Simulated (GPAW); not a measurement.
# linear Os chain, spacing 2.672 A: a ladder in the smearing

Aim: see how far moments and order energies of linear Os chain, spacing 2.672 A move with the smearing, and what each rung costs.

Program: GPAW 26.7.0. Level of theory: PBE; plane waves with GPAW's PAW setups, scalar-relativistic. Results are calculated unless marked as measured.

### 1. Starting point

The cell holds 1 atom: 1 Os. Its edges and angles: a = 12.000 Å, b = 12.000 Å, c = 2.672 Å, α = 90.0°, β = 90.0°, γ = 90.0°. model lattice. Vacuum lies along a and b. The structure's axis is c.

### 2. Rung 1 (width 0.4 eV), start ferro +

A wide smearing converges easily but acts like a high temperature on the moments; each rung narrows it.

The input, order1.py:

```python
import json
import numpy as np
from ase import Atoms
from ase.parallel import paropen, parprint
from gpaw import GPAW

atoms = Atoms(['Os'],
    cell=[[12.0, 0.0, 0.0],
         [0.0, 12.0, 0.0],
         [0.0, 0.0, 2.672]],
    scaled_positions=[[0.5, 0.5, 0.0]],
    pbc=True,
    magmoms=[1.0])
atoms.calc = GPAW(mode={'name': 'pw', 'ecut': 550},
    xc='PBE',
    kpts={'size': (1, 1, 10), 'gamma': True},
    occupations={'name': 'fermi-dirac', 'width': 0.4},
    convergence={'density': 1e-05, 'energy': 1e-05},
    maxiter=200,
    symmetry={'tolerance': 1e-4},
    txt='order1.txt')
e = atoms.get_potential_energy(force_consistent=True)
res = {'free_energy': e, 'energy_sigma0': atoms.get_potential_energy(), 'fermi_energy': atoms.calc.get_fermi_level()}
res['moments'] = atoms.get_magnetic_moments().tolist()
res['total'] = atoms.get_magnetic_moment()
parprint('site moments (muB):', np.round(res['moments'], 3))
parprint(f"total moment: {res['total']:.3f} muB")
parprint(f'free energy: {e:.6f} eV')
atoms.calc.write('order1.gpw')
with paropen('results.json', 'w') as f:
    json.dump(res, f)
```

On the command line:

```console
$ OMP_NUM_THREADS=1 python3 order1.py > order1.log
```

The program printed:

```text
site moments (muB): [1.525]
total moment: 1.946 muB
free energy: -6.013383 eV

--- order1.txt ---
Input parameters:
  mode=PW(ecut=550),
  convergence={'density': 1e-05, 'energy': 1e-05},
  kpts=MonkhorstPack(size=(1, 1, 10), gamma=True),
  maxiter=200,
  occupations=Occupations(name='fermi-dirac', width=0.4),
  symmetry=Symmetry(tolerance=0.0001),
  xc=XC(name='PBE')

Diagonalizing LCAO Hamiltonian
Converting LCAO to pw mode
        .----------------------------.
       /|                            |
      / |                            |
     /  .----------------------------.
    /  /                            /
   /  /                            /
  /  /                            /
 *  /              Os            /
 | /                            /
 |/                            /
 *----------------------------*

Atoms  # Å, Bohr magnetons
|   | symbol |        x |        y |        z |    initial magnetic moments |
|---|--------|----------|----------|----------|-----------------------------|
| 0 |     Os | 6.000000 | 6.000000 | 0.000000 | ( 0.0000,  0.0000,  1.0000) |

Unit cell  # Å
| periodic |         x |         y |        z |   lengths |    angles |
|----------|-----------|-----------|----------|-----------|-----------|
|      yes | 12.000000 |  0.000000 | 0.000000 | 12.000000 | 90.000000 |
|      yes |  0.000000 | 12.000000 | 0.000000 | 12.000000 | 90.000000 |
|      yes |  0.000000 |  0.000000 | 2.672000 |  2.672000 | 90.000000 |

Number of symmetries: 16

BZ-sampling:
  Number of BZ points: 10
  Number of IBZ points: 6

  Monkhorst-Pack size: [1, 1, 10]
  Monkhorst-Pack shift: [0.0, 0.0, 0.05]

Plane wave coefficients: 11322
Cutoff: 550.0 eV

Spin-components: 2 (collinear spins)
Bands:           12
Projectors:      6
Spin-degeneracy: 1
Datatype:        complex128

Parallelization:
  kpt:    1
  domain: 1
  band:   1

Density:
  Valence electrons: 14.0
  Components: 2
  Grid points: [70 70 15]
  Charge: 0.0  # |e|

Potential:
  Grid points: [70 70 15]

[... setups left out ...]
Reference energy: -468923.957039  # eV

eigensolver:
  PPCG
  Converge bands: occupied
  niter=2

density mixing:
  MSR1-Mixer
  Pratt-step length: 0.05
  Maximum mixing coefficient: 0.75
  Old densities: 10
  SVD Regularization: 0.005
  Good broyden scale: 1.0
  Trust region scale: 1.0
  Backstep threshold: 4.0
  History deletion threshold: 6.0
  Fourier metric: weight=20.0, sigma=0.015

occupation numbers:
  Fermi-Dirac:
    width: 0.4000  # eV

poisson solver:
  ecut: 4400.0  # eV

xc functional:
  name: PBE with 2 nearest neighbor stencil

convergence criteria:
- Maximum integral of absolute [dens]ity change: 1e-05 electrons / valence electron
- Maximum [total energy] change in last 3 cyles: 1e-05 eV / valence electron
- Maximum integral of absolute [eigenst]ate change: 4e-08 eV^2 / valence electron
maximum number of iterations: 200

SCF iterations
|iter     |      energy | eigst |  dens |  magmom |
|---------|-------------|-------|-------|---------|
|iter:   1|       0s |   -5.131056 | +0.19 |       |  +1.0009|
|iter:   2|       1s |   -5.128608 | -1.22 | -1.23 |  +1.0004|
|iter:   3|       3s |   -5.122014 | -2.03 | -1.27 |  +1.0033|
|iter:   4|       4s |   -5.139103 | -2.42 | -1.59 |  +1.0337|
|iter:   5|       6s |   -5.152624 | -3.04 | -1.91 |  +1.0831|
|iter:   6|       8s |   -5.185954 | -2.94 | -2.03 |  +1.2406|
|iter:   7|       9s |   -5.272312 | -2.40 | -2.00 |  +1.7287|
|iter:   8|      11s |   -5.248592 | -3.27 | -2.02 |  +1.6281|
|iter:   9|      13s |   -5.300540 | -3.04 | -2.20 |  +1.9677|
|iter:  10|      14s |   -5.285864 | -3.89 | -2.40 |  +1.8876|
|iter:  11|      16s |   -5.298429 | -4.45 | -2.76 |  +1.9882|
|iter:  12|      18s |   -5.290939 | -4.77 | -3.05 |  +1.9329|
|iter:  13|      19s |   -5.292712 | -5.79 | -3.48 |  +1.9462|
|iter:  14|      21s |   -5.292584 | -6.39 | -4.47 |  +1.9454|
|iter:  15|      23s |   -5.292739 | -7.05 | -4.61 |  +1.9466|
|iter:  16|      24s |   -5.292713 | -7.46c| -5.33c|  +1.9464|
|iter:  17|      25s |   -5.292711c| -7.75c| -6.03c|  +1.9464|

Converged in 17 steps
Energy contributions relative to reference atoms: (reference = -468923.957039)

Energy contributions:
  Kinetic:          -6.073615
  Coulomb:           5.626220
  Zero:             -0.225287
  External:          0.000000
  Xc:               -3.899356
  Entropy:          -1.441345
  Spinorbit:         0.000000
  ----------------------------
  Free energy:      -6.013383
  Extrapolated:     -5.292711

dipole moment: (-0.000003, -0.000003, -9.435888)  # |e|*Ang

Total magnetic moment: (0.000000, 0.000000, 1.946372)

Local magnetic moments
|        x |        y |        z |
|----------|----------|----------|
| 0.000000 | 0.000000 | 1.525205 |  # Os   0

Fermi level: -4.458
Eigenvalues  # (at kpt = [0.000, 0.000, 0.000])
| band index |      eig [eV] | occ [0-1] |      eig [eV] | occ [0-1] |
|------------|---------------|-----------|---------------|-----------|
|          0 |       -49.922 |     1.000 |       -48.826 |     1.000 |
|          1 |       -49.922 |     1.000 |       -48.826 |     1.000 |
|          2 |       -49.427 |     1.000 |       -48.739 |     1.000 |
|          3 |        -9.190 |     1.000 |        -8.755 |     1.000 |
|          4 |        -6.384 |     0.992 |        -5.223 |     0.871 |
|          5 |        -6.026 |     0.981 |        -4.611 |     0.594 |
|          6 |        -6.026 |     0.981 |        -4.610 |     0.593 |
|          7 |        -3.569 |     0.098 |        -2.639 |     0.010 |
|          8 |        -3.569 |     0.098 |        -2.639 |     0.010 |
|          9 |        -1.995 |     0.002 |        -1.516 |     0.001 |
|         10 |        -1.995 |     0.002 |        -1.516 |     0.001 |
|         11 |         0.391 |     0.000 |         0.439 |     0.000 |

No gap
No difference between direct/indirect transitions
```

Wall time 30 s (1 MPI rank of Intel Xeon Platinum 8375C at 2.90GHz (Ice Lake), shared host); peak memory 0.35 GiB.

This step gave:

```yaml
magnetization: 1.946 μB
final_state: ferromagnetic
largest_moment: 1.525 μB
```

After 17 cycles the largest moment stands at 1.53 μB.

### 3. Rung 1 (width 0.4 eV), start antiferro q=(0,0,1/2) +-

The second start gives the energy difference between the two end states, the quantity that is followed up the ladder. Its q is in fractions of the reciprocal vectors of the first run's cell.

order2.py is the script of step 2 with these lines changed:

```diff
@@ -6,12 +6,13 @@
 
-atoms = Atoms(['Os'],
+atoms = Atoms(['Os', 'Os'],
     cell=[[12.0, 0.0, 0.0],
          [0.0, 12.0, 0.0],
-         [0.0, 0.0, 2.672]],
-    scaled_positions=[[0.5, 0.5, 0.0]],
+         [0.0, 0.0, 5.344]],
+    scaled_positions=[[0.5, 0.5, 0.0],
+         [0.5, 0.5, 0.5]],
     pbc=True,
-    magmoms=[1.0])
+    magmoms=[1.0, -1.0])
 atoms.calc = GPAW(mode={'name': 'pw', 'ecut': 550},
     xc='PBE',
-    kpts={'size': (1, 1, 10), 'gamma': True},
+    kpts={'size': (1, 1, 5), 'gamma': True},
     occupations={'name': 'fermi-dirac', 'width': 0.4},
@@ -20,3 +21,3 @@
     symmetry={'tolerance': 1e-4},
-    txt='order1.txt')
+    txt='order2.txt')
 e = atoms.get_potential_energy(force_consistent=True)
@@ -28,3 +29,3 @@
 parprint(f'free energy: {e:.6f} eV')
-atoms.calc.write('order1.gpw')
+atoms.calc.write('order2.gpw')
 with paropen('results.json', 'w') as f:
```

On the command line:

```console
$ OMP_NUM_THREADS=1 python3 order2.py > order2.log
```

The program printed:

```text
site moments (muB): [ 1.712 -1.712]
total moment: -0.000 muB
free energy: -12.113468 eV

--- order2.txt ---
Input parameters:
  mode=PW(ecut=550),
  convergence={'density': 1e-05, 'energy': 1e-05},
  kpts=MonkhorstPack(size=(1, 1, 5), gamma=True),
  maxiter=200,
  occupations=Occupations(name='fermi-dirac', width=0.4),
  symmetry=Symmetry(tolerance=0.0001),
  xc=XC(name='PBE')

Diagonalizing LCAO Hamiltonian
Converting LCAO to pw mode
        .----------------------------.
       /|                            |
      / |                            |
     /  |                            |
    /   |                            |
   /    |                            |
  /     |                            |
 *      .----------Os----------------.
 |     /                            /
 |    /                            /
 |   /                            /
 |  /              Os            /
 | /                            /
 |/                            /
 *----------------------------*

Atoms  # Å, Bohr magnetons
|   | symbol |        x |        y |        z |    initial magnetic moments |
|---|--------|----------|----------|----------|-----------------------------|
| 0 |     Os | 6.000000 | 6.000000 | 0.000000 | ( 0.0000,  0.0000,  1.0000) |
| 1 |     Os | 6.000000 | 6.000000 | 2.672000 | ( 0.0000,  0.0000, -1.0000) |

Number of symmetries: 16

BZ-sampling:
  Number of BZ points: 5
  Number of IBZ points: 3

  Monkhorst-Pack size: [1, 1, 5]
  Monkhorst-Pack shift: [0, 0, 0]

Plane wave coefficients: 22596
Cutoff: 550.0 eV

Spin-components: 2 (collinear spins)
Bands:           21
Projectors:      12
[...]
|iter:  14|      44s |  -10.717967 | -6.29 | -3.61 |  -0.0000|
|iter:  15|      47s |  -10.717698 | -6.79 | -4.32 |  -0.0000|
|iter:  16|      51s |  -10.717753c| -7.46c| -4.86 |  -0.0000|
|iter:  17|      53s |  -10.717757c| -7.81c| -5.54c|  -0.0000|

Converged in 17 steps
Energy contributions relative to reference atoms: (reference = -937847.914077)

Energy contributions:
  Kinetic:         -11.451545
  Coulomb:          10.655881
  Zero:             -0.457893
  External:          0.000000
  Xc:               -8.068490
  Entropy:          -2.791421
  Spinorbit:         0.000000
  ----------------------------
  Free energy:     -12.113468
  Extrapolated:    -10.717757

dipole moment: (-0.000007, -0.000007, -18.871214)  # |e|*Ang

Total magnetic moment: (0.000000, 0.000000, -0.000007)

Local magnetic moments
|        x |        y |         z |
|----------|----------|-----------|
| 0.000000 | 0.000000 |  1.711813 |  # Os   0
| 0.000000 | 0.000000 | -1.711820 |  # Os   1

Fermi level: -4.341
Eigenvalues  # (at kpt = [0.000, 0.000, 0.000])
| band index |      eig [eV] | occ [0-1] |      eig [eV] | occ [0-1] |
|------------|---------------|-----------|---------------|-----------|
|          0 |       -49.918 |     1.000 |       -49.918 |     1.000 |
|        ... |               |           |               |           |
|          4 |       -48.731 |     1.000 |       -48.731 |     1.000 |
|          5 |       -48.731 |     1.000 |       -48.731 |     1.000 |
|          6 |        -8.966 |     1.000 |        -8.966 |     1.000 |
|          7 |        -6.775 |     0.998 |        -6.775 |     0.998 |
[...]
|         17 |        -1.766 |     0.002 |        -1.766 |     0.002 |
|         18 |        -1.766 |     0.002 |        -1.766 |     0.002 |
|         19 |        -0.784 |     0.000 |        -0.784 |     0.000 |
|         20 |         0.418 |     0.000 |         0.418 |     0.000 |

No gap
No difference between direct/indirect transitions
```

Elapsed: 60 s, on 1 MPI rank; peak memory 0.59 GiB.

This step gave:

| Quantity | Value |
| --- | --- |
| magnetization | 0 μB |
| final state | antiferromagnetic |
| largest moment | 1.712 μB |

This start lies -43.4 meV a seeded atom from the first; its largest moment is 1.71 μB.

### 4. Rung 2 (width 0.2 eV), start ferro +

order1.py is the script of step 2 with these lines changed:

```diff
@@ -16,3 +16,3 @@
     kpts={'size': (1, 1, 10), 'gamma': True},
-    occupations={'name': 'fermi-dirac', 'width': 0.4},
+    occupations={'name': 'fermi-dirac', 'width': 0.2},
     convergence={'density': 1e-05, 'energy': 1e-05},
```

On the command line:

```console
$ OMP_NUM_THREADS=1 python3 order1.py > order1.log
```

The program printed:

```text
site moments (muB): [2.021]
total moment: 2.555 muB
free energy: -5.482131 eV

--- order1.txt ---
Input parameters:
  mode=PW(ecut=550),
  convergence={'density': 1e-05, 'energy': 1e-05},
  kpts=MonkhorstPack(size=(1, 1, 10), gamma=True),
  maxiter=200,
  occupations=Occupations(name='fermi-dirac', width=0.2),
  symmetry=Symmetry(tolerance=0.0001),
  xc=XC(name='PBE')

Diagonalizing LCAO Hamiltonian
[...]
|          3 |        -9.132 |     1.000 |        -8.579 |     1.000 |
|          4 |        -6.557 |     1.000 |        -4.991 |     0.959 |
[...]
|          8 |        -3.690 |     0.034 |        -2.472 |     0.000 |
|          9 |        -2.048 |     0.000 |        -1.434 |     0.000 |
|         10 |        -2.048 |     0.000 |        -1.434 |     0.000 |
|         11 |         0.390 |     0.000 |         0.442 |     0.000 |

No gap
No difference between direct/indirect transitions


[key lines of the parts left out:]
Free energy:      -5.482131
Converged in 16 steps
dipole moment: (-0.000003, -0.000003, -9.456858)  # |e|*Ang
Fermi level: -4.359
```

Run time: 28 s. Hardware: 1 MPI rank; peak memory 0.35 GiB.

This step gave:

| Quantity | Value |
| --- | --- |
| magnetization | 2.555 μB |
| final state | ferromagnetic |
| largest moment | 2.021 μB |

The largest moment moves by +0.50 μB from rung 1, at 0.95 times its CPU time.

### 5. Rung 2 (width 0.2 eV), start antiferro q=(0,0,1/2) +-

order2.py is the script of step 3 with these lines changed:

```diff
@@ -17,3 +17,3 @@
     kpts={'size': (1, 1, 5), 'gamma': True},
-    occupations={'name': 'fermi-dirac', 'width': 0.4},
+    occupations={'name': 'fermi-dirac', 'width': 0.2},
     convergence={'density': 1e-05, 'energy': 1e-05},
```

On the command line:

```console
$ OMP_NUM_THREADS=1 python3 order2.py > order2.log
```

The program printed:

```text
site moments (muB): [ 1.923 -1.923]
total moment: 0.000 muB
free energy: -10.988079 eV

--- order2.txt ---
Input parameters:
  mode=PW(ecut=550),
  convergence={'density': 1e-05, 'energy': 1e-05},
  kpts=MonkhorstPack(size=(1, 1, 5), gamma=True),
  maxiter=200,
  occupations=Occupations(name='fermi-dirac', width=0.2),
  symmetry=Symmetry(tolerance=0.0001),
  xc=XC(name='PBE')

Diagonalizing LCAO Hamiltonian
[...]
|          6 |        -8.817 |     1.000 |        -8.817 |     1.000 |
|          7 |        -6.711 |     1.000 |        -6.711 |     1.000 |
[...]
|         17 |        -1.743 |     0.000 |        -1.743 |     0.000 |
|         18 |        -1.743 |     0.000 |        -1.743 |     0.000 |
|         19 |        -0.693 |     0.000 |        -0.693 |     0.000 |
|         20 |         0.424 |     0.000 |         0.424 |     0.000 |

No gap
No difference between direct/indirect transitions


[key lines of the parts left out:]
Free energy:     -10.988079
Converged in 23 steps
dipole moment: (-0.000007, -0.000007, -18.894714)  # |e|*Ang
Fermi level: -4.159
```

It took 82 s on 1 MPI rank; peak memory 0.59 GiB.

This step gave:

```yaml
magnetization: 0 μB
final_state: antiferromagnetic
largest_moment: 1.923 μB
```

This start lies -11.9 meV a seeded atom from the first, a change of +31.4 meV since rung 1; its largest moment is 1.92 μB.

### 6. Rung 3 (width 0.1 eV), start ferro +

order1.py is the script of step 4 with these lines changed:

```diff
@@ -16,3 +16,3 @@
     kpts={'size': (1, 1, 10), 'gamma': True},
-    occupations={'name': 'fermi-dirac', 'width': 0.2},
+    occupations={'name': 'fermi-dirac', 'width': 0.1},
     convergence={'density': 1e-05, 'energy': 1e-05},
```

On the command line:

```console
$ OMP_NUM_THREADS=1 python3 order1.py > order1.log
```

The program printed:

```text
site moments (muB): [2.056]
total moment: 2.574 muB
free energy: -5.323166 eV

--- order1.txt ---
Input parameters:
  mode=PW(ecut=550),
  convergence={'density': 1e-05, 'energy': 1e-05},
  kpts=MonkhorstPack(size=(1, 1, 10), gamma=True),
  maxiter=200,
  occupations=Occupations(name='fermi-dirac', width=0.1),
  symmetry=Symmetry(tolerance=0.0001),
  xc=XC(name='PBE')

Diagonalizing LCAO Hamiltonian
[...]
|          3 |        -9.098 |     1.000 |        -8.579 |     1.000 |
|          4 |        -6.600 |     1.000 |        -5.001 |     0.998 |
[...]
|          8 |        -3.733 |     0.002 |        -2.505 |     0.000 |
|          9 |        -2.055 |     0.000 |        -1.453 |     0.000 |
|         10 |        -2.055 |     0.000 |        -1.453 |     0.000 |
|         11 |         0.393 |     0.000 |         0.437 |     0.000 |

No gap
No difference between direct/indirect transitions


[key lines of the parts left out:]
Free energy:      -5.323166
Converged in 25 steps
dipole moment: (-0.000003, -0.000003, -9.469587)  # |e|*Ang
Fermi level: -4.381
```

Run time: 43 s. Hardware: 1 MPI rank; peak memory 0.36 GiB.

Read from the output:

| Property | Result |
| --- | --- |
| magnetization | 2.574 μB |
| final state | ferromagnetic |
| largest moment | 2.056 μB |

The largest moment moves by +0.03 μB from rung 2, at 1.5 times its CPU time.

### 7. Rung 3 (width 0.1 eV), start antiferro q=(0,0,1/2) +-

order2.py is the script of step 5 with these lines changed:

```diff
@@ -17,3 +17,3 @@
     kpts={'size': (1, 1, 5), 'gamma': True},
-    occupations={'name': 'fermi-dirac', 'width': 0.2},
+    occupations={'name': 'fermi-dirac', 'width': 0.1},
     convergence={'density': 1e-05, 'energy': 1e-05},
```

On the command line:

```console
$ OMP_NUM_THREADS=1 python3 order2.py > order2.log
```

The program printed:

```text
site moments (muB): [ 1.911 -1.911]
total moment: -0.000 muB
free energy: -10.605870 eV

--- order2.txt ---
Input parameters:
  mode=PW(ecut=550),
  convergence={'density': 1e-05, 'energy': 1e-05},
  kpts=MonkhorstPack(size=(1, 1, 5), gamma=True),
  maxiter=200,
  occupations=Occupations(name='fermi-dirac', width=0.1),
  symmetry=Symmetry(tolerance=0.0001),
  xc=XC(name='PBE')

Diagonalizing LCAO Hamiltonian
[...]
|          6 |        -8.778 |     1.000 |        -8.778 |     1.000 |
|          7 |        -6.696 |     1.000 |        -6.696 |     1.000 |
[...]
|         17 |        -1.742 |     0.000 |        -1.742 |     0.000 |
|         18 |        -1.742 |     0.000 |        -1.742 |     0.000 |
|         19 |        -0.671 |     0.000 |        -0.671 |     0.000 |
|         20 |         0.426 |     0.000 |         0.426 |     0.000 |

No gap
No difference between direct/indirect transitions


[key lines of the parts left out:]
Free energy:     -10.605870
Converged in 32 steps
dipole moment: (-0.000007, -0.000007, -18.900696)  # |e|*Ang
Fermi level: -4.086
```

It took 1.8 min on 1 MPI rank; peak memory 0.59 GiB.

Read from the output:

```
magnetization  : 0 μB
final state    : antiferromagnetic
largest moment : 1.911 μB
```

This start lies +20.2 meV a seeded atom from the first, a change of +32.1 meV since rung 2; its largest moment is 1.91 μB.

(Part 1 of 2 ends here.)

[Logs and program files are shortened in this print: banners, set-up blocks, solver, clock and traceback lines can be left out without a mark of their own.]

[Logs are printed without paths, hosts, clocks, repeated set-up lines and the standing remarks that a program may print on its own settings, such as how far it seeks lower states.]

[Hosts, paths, dates, database ids (printed as entryN), source tags and the programs' standing remarks are cut or masked in the printed files.]

[Where a cell is said to come from a database of computed structures, the database is the Materials Project.]
